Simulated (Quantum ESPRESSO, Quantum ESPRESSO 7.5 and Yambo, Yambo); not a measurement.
## SnS2 (2H monolayer): G0W0 with and without spin-orbit coupling

Aim: spinor G0W0 for SnS2 (2H monolayer) beside the scalar-relativistic result.

Calculated with Quantum ESPRESSO 7.5 and Yambo 5.3.0; PBE and many-body steps on it, plane waves.

## 1. The structure

The cell holds 3 atoms: 1 Sn and 2 S. Cell: a = 3.617 Å, b = 3.617 Å, c = 15.000 Å, α = 90.0°, β = 90.0°, γ = 120.0°. Vacuum lies along c.

The structure was relaxed with PBE. The runs that relaxed it are not among those shown.

## 2. Empty states on the mesh, 9×9×1 mesh, 72 bands

This step: Quantum ESPRESSO 7.5; DFT, PBE, plane waves, norm-conserving pseudopotentials.

The sums over transitions need many empty states on a uniform mesh; this step solves for them.

The input, pw.in:

```
&control
  calculation = 'nscf'
  prefix = 'x'
  outdir = 'o'
  pseudo_dir = 'pseudo'
/
&system
  ibrav = 0
  nat = 3
  ntyp = 2
  ecutwfc = 84.0
  nbnd = 72
  force_symmorphic = .true.
/
&electrons
  conv_thr = 1e-9
  electron_maxstep = 80
  diago_full_acc = .true.
  diago_thr_init = 5e-6
/
ATOMIC_SPECIES
  Sn 118.71 Sn.upf
  S 32.06 S.upf
CELL_PARAMETERS angstrom
  3.6174317291 -0.0000000003 0.0000000000
  -1.8087158643 3.1327877740 0.0000000000
  0.0000000000 0.0000000000 15.0000000000
ATOMIC_POSITIONS crystal
  Sn 0.3333333333 0.6666666667 0.5000000000
  S 0.6666666667 0.3333333333 0.6078441703
  S 0.6666666667 0.3333333333 0.3921558297
K_POINTS automatic
  9 9 1 0 0 0
```

Run with:

```bash
OMP_NUM_THREADS=1 mpirun -n 4 pw.x -nk 4 -in pw.in > pw.out
```

The log of the run:

```text
Program PWSCF v.7.5 starts

     This program is part of the open-source Quantum ESPRESSO suite
     for quantum simulation of materials; please cite
         "P. Giannozzi et al., J. Phys.:Condens. Matter 21 395502 (2009);
         "P. Giannozzi et al., J. Phys.:Condens. Matter 29 465901 (2017);
         "P. Giannozzi et al., J. Chem. Phys. 152 154105 (2020);
     in publications or presentations arising from this work. More details at

     Atomic positions and unit cell read from directory:
     o/x.save/

     Message from routine setup:
[...]
k = 0.0000 0.2566 0.0000 ( 14899 PWs)   bands (ev):

[...]
22.2408  22.3459  22.7474  23.2887  23.3104  23.7590  23.9127  24.2984
    24.4527  24.7524  24.9146  25.1186  25.6946  26.0418  26.1088  26.5056

          k = 0.0000 0.3849 0.0000 ( 14905 PWs)   bands (ev):

     [... further k-points ...]

     highest occupied, lowest unoccupied level (ev):    -0.7377    0.1047

     XML data file, pseudopotentials, collected wavefunctions

=------------------------------------------------------------------------------=
   JOB DONE.
=------------------------------------------------------------------------------=
```

It took 27 s on 4 MPI ranks of Arm Neoverse V2, shared host; peak memory 0.72 GiB.

Numbers from this step:

* gap: 0.8424 eV
* k of the valence top: 0, 0, 0
* k of the conduction bottom: 0, 0.4444, 0
* least direct gap: 1.096 eV
* k points computed: 12
* lowest point of the top converged band, above the valence top: 26.43 eV

On this mesh the gap is 0.842 eV.

The density comes from a self-consistent run that is not shown.

## 3. Conversion and set-up

This step: Yambo 5.3.0; conversion and set-up on PBE, plane waves, norm-conserving pseudopotentials.

The states are converted to the many-body program's format and the q mesh is built.

Run with:

```bash
(cd o/x.save; p2y > p2y.log; mv SAVE ../..); yambo > setup.log
```

The log of the run:

```text
 Yambo, version 5.3.0

 [02] CORE Variables Setup
 =========================

  [02.01] Unit cells
  ==================

  Cell kind             :  HCP
  Atoms in the cell     :  Sn  S
  number of Sn atoms    :  1
  number of S  atoms    :  2

  List of atomic masses
  Mass of Sn    :  118.7100
  Mass of S     :  32.06000

  List of atomic coordinates    : [cc]
  Sn1       : -0.26843E-10   3.9467       14.173      order 1
  S1       :   3.41798   1.97337  17.22989  order 2
  S2       :   3.41798   1.97337  11.11601  order 3

[...]
K/Q-points units:
 rlu = crystal or reduced units; cc = cartesian coordinates; iku = interal k-units

 Q [ 1]         [rlu]:  0.000000  0.000000  0.000000
 Q [ 2]         [rlu]: -0.11910E-16  0.11111       0.0000
 Q [ 3]         [rlu]: -0.23819E-16  0.22222       0.0000
[...]
Q [ 8]         [rlu]:  0.111111  0.333333  0.000000
 Q [ 9]         [rlu]:  0.111111  0.444444  0.000000
 Q [10]         [rlu]:  0.222222  0.222222  0.000000
 Q [11]         [rlu]:  0.222222  0.333333  0.000000
 Q [12]         [rlu]:  0.333333  0.333333  0.000000

  [03.01] X indexes
  =================

   [03.01.01] Sigma indexes
   ========================

 [06] Game Over & Game summary
```

## 4. Scalar-relativistic

Now the one-shot GW correction: screening in the RPA, then the self-energy of the levels asked for.

This step: G0W0 on PBE, plane waves, norm-conserving pseudopotentials.

The input, gw1.in:

```
HF_and_locXC
gw0
dyson
ppa
em1d
rim_cut
rim_w
RandQpts= 3000000
RandGvec= 100 RL
CUTGeo= "slab z"
RandGvecW= 9 RL
EXXRLvcs= 84 Ry
VXCRLvcs= 336 Ry
Chimod= "HARTREE"
% BndsRnXp
 1 | 72 |
%
NGsBlkXp= 5.5 Ry
% LongDrXp
 1 | 1 | 0 |
%
% GbndRnge
 1 | 72 |
%
DysSolver= "n"
ExtendOut
PPAPntXp= 27.21138 eV
% QPkrange
 1 | 1 | 16 | 19 |
 5 | 5 | 16 | 19 |
%
```

Run with:

```bash
OMP_NUM_THREADS=1 mpirun -n 4 yambo -F gw1.in -J gw1 -C gw1 > gw1.log
```

The log of the run:

```text
 Yambo, version 5.3.0

 [02] CORE Variables Setup
 =========================

  [... cell, symmetries and grids as in the set-up ...]

  [02.05] Energies & Occupations
  ==============================

  [X] === General ===
  [X] Electronic Temperature                        :  0.000000  0.000000 [eV K]
  [X] Bosonic    Temperature                        :  0.000000  0.000000 [eV K]
  [X] Finite Temperature mode                       : no
  [X] El. density                                   :  0.20001E+24 [cm-3]
  [X] Fermi Level                                   : -0.737716 [eV]

  [X] === Gaps and Widths ===
  [X] Conduction Band Min                           :  0.842408 [eV]
  [X] Valence Band Max                              :  0.000000 [eV]
  [X] Filled Bands                                  :  17
  [X] Empty Bands                                   :   18   72
  [X] Direct Gap                                    :  1.095928 [eV]
  [X] Direct Gap localized at k                     :  1
  [X] Indirect Gap                                  :  0.842408 [eV]
  [X] Indirect Gap between kpts                     :   1   5
  [X] Last valence band width                       :  0.567337 [eV]
  [X] 1st conduction band width                     :  1.221909 [eV]

 [03] Transferred momenta grid and indexing
 ==========================================

 IBZ Q-points                                      :  12
 BZ  Q-points                                      :   81

 K/Q-points units:
 rlu = crystal or reduced units; cc = cartesian coordinates; iku = interal k-units

 Q [ 1]         [rlu]:  0.000000  0.000000  0.000000
 Q [ 2]         [rlu]: -0.11910E-16  0.11111       0.0000
 Q [ 3]         [rlu]: -0.23819E-16  0.22222       0.0000
 Q [ 4]         [rlu]: -0.35729E-16  0.33333       0.0000
 Q [ 5]         [rlu]: -0.47638E-16  0.44444       0.0000
 Q [ 6]         [rlu]:  0.111111  0.111111  0.000000
 Q [ 7]         [rlu]:  0.111111  0.222222  0.000000
 Q [ 8]         [rlu]:  0.111111  0.333333  0.000000
 Q [ 9]         [rlu]:  0.111111  0.444444  0.000000
 Q [10]         [rlu]:  0.222222  0.222222  0.000000
 Q [11]         [rlu]:  0.222222  0.333333  0.000000
 Q [12]         [rlu]:  0.333333  0.333333  0.000000

 [04] Coloumb potential Random Integration (RIM)
 ===============================================

 Performing RIM of v_slab

  [04.01] RIM initialization
  ==========================

  * Diagonal components only detected *

  8 x (sBL volume)        :  0.021356 [a.u.]
  sBZ random points       :  3000000
  Points outside the sBZ  :  24000829
  RL volume               :  0.216232 [a.u.]
  Integrated volume       :  0.216225 [a.u.]

  [04.02] RIM integrals
  =====================

  Gamma point sphere radius             :  0.027689 [a.u.]
  Points outside the sphere             :  2398884
  [Int_sBZ(q=0) 1/q^2]*(Vol_sBZ)^(-1/3) =:  7.189894
                                 should be <:  7.795600

  Summary of Coulomb integrals for non-metallic bands |Q|[au] RIM/Bare

  Q [1] 0.100000E-4 0.922302 * Q [2] 0.117925 0.880382
  Q [6] 0.204253 0.978840 * Q [3] 0.235851 0.992525
  Q [7] 0.312001 1.005955 * Q [4] 0.353776 1.007887
  Q [10] 0.408506 1.008101 * Q [8] 0.425186 1.007978
  Q [5] 0.471702 1.007313 * Q [11] 0.514025 1.006530
  Q [9] 0.540402 1.006088 * Q [12] 0.612759 1.004918
  Non-periodic chartesian directions : none
  Optical renormalization            :  28.34589 [au]
  Polarizability dimension           : length

 [05] Coloumb potential CutOffslab
 =================================

 Cut directionsZ
 Slab Cutoff:Z
 Symmetry test passed : yes

 [06] Dipoles
 ============

  [06.01] Setup: observables and procedures
  =========================================

  [WARNING] [x,Vnl] slows the Dipoles computation. To neglect it rename the ns.kb_pp file

 [07] Dynamic Dielectric Matrix (PPA)
 ====================================

 [WR./gw1//ndb.pp]---------------------------------------------------------------
[...]
BZ energy Double Grid                            : no
  BZ energy DbGd points                            : 0
  BZ Q point size factor                           : -1.000000
  X Optical Averaged directions                    : none

 [08] Local Exchange-Correlation + Non-Local Fock
 ================================================

 [VXC] Plane waves :  119265
 [EXS] Plane waves :  14891

 QP @ state[ 1 ] K range:  1  1
 QP @ state[ 1 ] b range:  16  19
 QP @ state[ 2 ] K range:   5   5
 QP @ state[ 2 ] b range:  16  19

 [xc] Functional : Perdew, Burke & Ernzerhof(X)+Perdew, Burke & Ernzerhof(C)
 [xc] LIBXC used to calculate xc functional
  PP Number of Atomic Species                      :  2
  NLCC RL compoments                               :  119265
  PP Number of Atomic Species                      :  2
  NLCC RL compoments                               :  119265

 [xc] E_xc :  -22.32112 [Ha]
      E_xc :  -44.64225 [Ry]

  Local XC kind (lXC) : Perdew, Burke & Ernzerhof(X)+Perdew, Burke & Ernzerhof(C)
  Non-Local XC kind (nlXC) : Hartree-Fock

  Corrections @ K [1] :  [eV]
 <16|nlXC|16> = -15.81373  0.79460E-18 <16|lXC|16> = -13.46171  0.18882E-15
 <17|nlXC|17> = -15.81373 -0.63995E-17 <17|lXC|17> = -13.46171  0.000000
 <18|nlXC|18> = -9.362359 -0.18063E-17 <18|lXC|18> = -12.47901 -0.18882E-15
 <19|nlXC|19> = -6.292566 -0.12025E-17 <19|lXC|19> = -10.61529  0.56645E-15

  Corrections @ K [5] :  [eV]
 <16|nlXC|16> = -15.82727 -0.35208E-18 <16|lXC|16> = -13.23730  0.28323E-15
 <17|nlXC|17> = -15.94104 -0.41542E-17 <17|lXC|17> = -12.90223 -0.94408E-16
 <18|nlXC|18> = -9.278149 -0.12338E-17 <18|lXC|18> = -12.56234  0.23602E-16
 <19|nlXC|19> = -6.659942 -0.13984E-17 <19|lXC|19> = -10.67679 -0.94408E-16

 [09] Dyson equation: Newton solver
 ==================================

  [09.01] RIM-W interpolation
  ===========================

  [WARNING] RIM-W works only for 2D semiconductors with slab cutoff
  Found compatible q grid: 2D
  q_min[ 1 ]:  0.11111      0.83188E-12   0.0000     [rlu]
   0.111111  0.055556  0.000000 [iku]
  q_min[ 2 ]:  0.11910E-16  0.11111       0.0000     [rlu]
   0.10640E-10  0.11111       0.0000     [iku]
  G-vectors :   9
  G-vectors loaded:   61
  Number of interpolated frequencies:  2

  Evaluating coefficients q = 0
  Evaluating coefficients q = 0

  [09.02] RIM-W integrals
  =======================

  8 x (sBL volume)        :  0.021356 [a.u.]
  sBZ random points       :  3000000
  Points outside the sBZ  :  24000829
  RL volume               :  0.216232 [a.u.]
  Integrated volume       :  0.216225 [a.u.]

  [09.03] RIM integrals
  =====================

  Comparison between head Wc = W - v averages: < Wc > [au] RIM-W/RIM

   < -Wc [Q = 1] > 0.202394E-1 0.219159E-4 * < -Wc [Q = 2] > 0.004831 0.004735
   < -Wc [Q = 3] > 0.001112 0.001098 * < -Wc [Q = 4] > 0.413132E-3 0.409351E-3
   < -Wc [Q = 5] > 0.194940E-3 0.193640E-3 * < -Wc [Q = 6] > 0.001553 0.001533
   < -Wc [Q = 7] > 0.571414E-3 0.566454E-3 * < -Wc [Q = 8] > 0.260069E-3 0.258541E-3
   < -Wc [Q = 9] > 0.136706E-3 0.136092E-3 * < -Wc [Q = 10] > 0.291796E-3 0.290323E-3
   < -Wc [Q = 11] > 0.159898E-3 0.159355E-3 * < -Wc [Q = 12] > 0.998528E-4 0.996197E-4

  Comparison between head Wc = W - v averages: < Wc > [au] RIM-W/RIM

   < -Wc [G = 1,G`=0] > 0.202394E-1 0.219159E-4 * < -Wc [G = 2,G`=0] >-0.886506E-3  0.00000
   < -Wc [G = 3,G`=0] >-0.886506E-3  0.00000 * < -Wc [G = 4,G`=0] >-0.127963E-4  0.00000
   < -Wc [G = 5,G`=0] >-0.127963E-4  0.00000 * < -Wc [G = 6,G`=0] > 0.816784E-4  0.00000
   < -Wc [G = 7,G`=0] > 0.816784E-4  0.00000 * < -Wc [G = 8,G`=0] >-0.957221E-5  0.00000
   < -Wc [G = 9,G`=0] >-0.957221E-5  0.00000

 [10] G0W0 (W PPA)
 =================

 [  GW  ] Bands range     :    1   72
 [GW/PPA] G damping       :  0.100000 [eV]

 QP @ state[ 1 ] K range:  1  1
 QP @ state[ 1 ] b range:  16  19
 QP @ state[ 2 ] K range:   5   5
 QP @ state[ 2 ] b range:  16  19

  Sc/G bands                                       :    1   72
  Sc/G damping                                     :  0.100000 ev
  Sc bands terminator                              : no
  Sx RL components                                 :  14891

  QP @ state[ 1 ] K range                          :  1  1
  QP @ state[ 1 ] b range                          :  16  19
  QP @ state[ 2 ] K range                          :   5   5
  QP @ state[ 2 ] b range                          :  16  19
  GF energies kind                                 : Perdew, Burke & Ernzerhof(X)+Perdew, Burke & Ernzerhof(C)
  GF WF`s kind                                     : Perdew, Burke & Ernzerhof(X)+Perdew, Burke & Ernzerhof(C)
  Xs energies kind                                 : Perdew, Burke & Ernzerhof(X)+Perdew, Burke & Ernzerhof(C)
  Xs WF`s kind                                     : Perdew, Burke & Ernzerhof(X)+Perdew, Burke & Ernzerhof(C)

 [14] Game Over & Game summary
```

Numbers from this step:

```
G0W0 gap on the points computed              : 2.383 eV
starting gap on the mesh                     : 0.8424 eV
k of the valence top                         : 0, 0, 0
k of the conduction bottom                   : 0, 0.4444, 0
least direct G0W0 gap on the computed points : 2.547 eV
Z at the valence top                         : 0.752
Z at the conduction bottom                   : 0.7770
```

The gap on the mesh goes from 0.84 eV to 2.38 eV, a correction of +1.54 eV.

## 5. Empty states on the mesh, 9×9×1 mesh, 144 bands

This step: Quantum ESPRESSO 7.5; DFT, PBE with spin-orbit coupling, plane waves, norm-conserving pseudopotentials.

Edit pw.in of step 2 so:

```diff
@@ -11,4 +11,6 @@
   ecutwfc = 84.0
-  nbnd = 72
+  nbnd = 144
   force_symmorphic = .true.
+  noncolin = .true.
+  lspinorb = .true.
 /
```

Run with:

```bash
OMP_NUM_THREADS=1 mpirun -n 4 pw.x -nk 4 -in pw.in > pw.out
```

The log of the run:

```text
[banner, memory and clock lines left out]
Program PWSCF v.7.5 starts

     Atomic positions and unit cell read from directory:
     o/x.save/

     Message from routine setup:
     using ibrav=0 with symmetry is DISCOURAGED, use correct ibrav instead

     G-vector sticks info

     bravais-lattice index     =            0
     lattice parameter (alat)  =       6.8360  a.u.
     unit-cell volume          =    1147.1473 (a.u.)^3
     number of atoms/cell      =            3
     number of atomic types    =            2
     number of electrons       =        34.00
[...]
[... 6 further rows ...]
[...]
k = 0.0000 0.2566 0.0000 ( 14899 PWs)   bands (ev):

  -130.0619-130.0619 -91.1120 -91.1120 -83.5684 -83.5684 -83.5233 -83.5233
[...]
[... 6 further rows ...]
    24.4535  24.4535  24.7534  24.7534  24.9157  24.9157  25.1194  25.1194
    25.6945  25.6945  26.0425  26.0425  26.1100  26.1100  26.5056  26.5056

          k = 0.0000 0.3849 0.0000 ( 14905 PWs)   bands (ev):

     [... further k-points ...]

     highest occupied, lowest unoccupied level (ev):    -0.7010    0.1127

     XML data file, pseudopotentials, collected wavefunctions
```

Elapsed: 2.7 min, on 4 MPI ranks; peak memory 1.8 GiB.

Numbers from this step:

| Quantity | Value |
| --- | --- |
| gap | 0.8136 eV |
| k of the valence top | 0, 0, 0 |
| k of the conduction bottom | 0, 0.4444, 0 |
| least direct gap | 1.067 eV |
| k points computed | 12 |
| lowest point of the top converged band, above the valence top | 26.41 eV |

On this mesh the gap is 0.814 eV.

The density comes from a self-consistent run that is not shown, made with spin-orbit coupling and fully relativistic files.

(Part 1 of 2 ends here.)

[Paths, hosts, dates, memory and timing lines, banners, echoed tables and standing remarks are left out of the program output.]

[Logs are printed without paths, hosts, clocks, repeated set-up lines and the standing remarks that a program may print on its own settings, such as how far it seeks lower states.]

[Runs of the session that timed out or met a known fault of the program may be left out.]

[Hosts, paths, dates, database ids (printed as entryN), source tags and the programs' standing remarks are cut or masked in the printed files.]
